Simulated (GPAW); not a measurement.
# Calculated records

```xyz
16
Lattice="0.000 5.764 5.764 5.764 0.000 5.764 5.764 5.764 0.000" Properties=species:S:1:pos:R:3 pbc="T T T" subject="Core-hole calculation of the P K edge in zinc-blende (GaP)₁₋ₓ(InP)ₓ at x = 0.75" method="X-ray absorption from dipole matrix elements to empty bands, plane-wave PAW PBE (and 2 further levels or steps)" program="GPAW 26.7.0" settings_of_one_run="absorber element P, edge K, core hole XCH, cutoff 400 eV, 3×3×3 k-mesh, smearing width 0.04 eV, charge keyword -1 e, hole distance 8.152 Å, k mesh spectrum 4×4×4, empty bands 196, core width tabulated 0.53 eV" cost="6 runs, 21 min in all on 4 MPI ranks of Arm Neoverse V2, shared host (the runs of this entry)" absorber_and_edge="P K, atom 2 of the ground-state input (counted from 1)" surroundings="1 Ga at 2.40 Å and 3 In at 2.53 Å (distorted tetrahedral)" highest_intensity_below_16_ev="3.9 eV above the zero, height 2.10" photon_energy_of_the_zero_with_the_added_terms="2139.6 eV (raw 2155.6 eV; uncertain by a few eV)"
In    0.013    5.775    5.764
P     1.382    1.510    1.501
In    2.888    8.642    5.762
P     4.334    4.327    1.436
In    8.635   11.521    8.639
P     4.323    1.435    4.316
In    5.769    8.645    8.647
P     7.148    4.374    4.382
Ga    5.764    2.898    8.649
P     1.391    4.270    4.274
In    8.640    5.765    8.638
P     4.424    7.207    4.309
In    8.651    8.642    5.770
P     4.427    4.331    7.200
Ga    5.759    5.768    5.751
P     7.141    7.148    7.143
```

[Logs are printed without paths, hosts, clocks, repeated set-up lines and the standing remarks that a program may print on its own settings, such as how far it seeks lower states.]

[Hosts, paths, dates, database ids (printed as entryN), source tags and the programs' standing remarks are cut or masked in the printed files.]

[Lists of maxima count a maximum above −3 eV only where it reaches 4 % of the highest in the window and stands out from its surroundings by 2 % of it (1.5 % where it reaches 55 %); shoulders and weaker maxima are passed over, and of the rest the first, up to two pre-edge ones and the few strongest are named.]
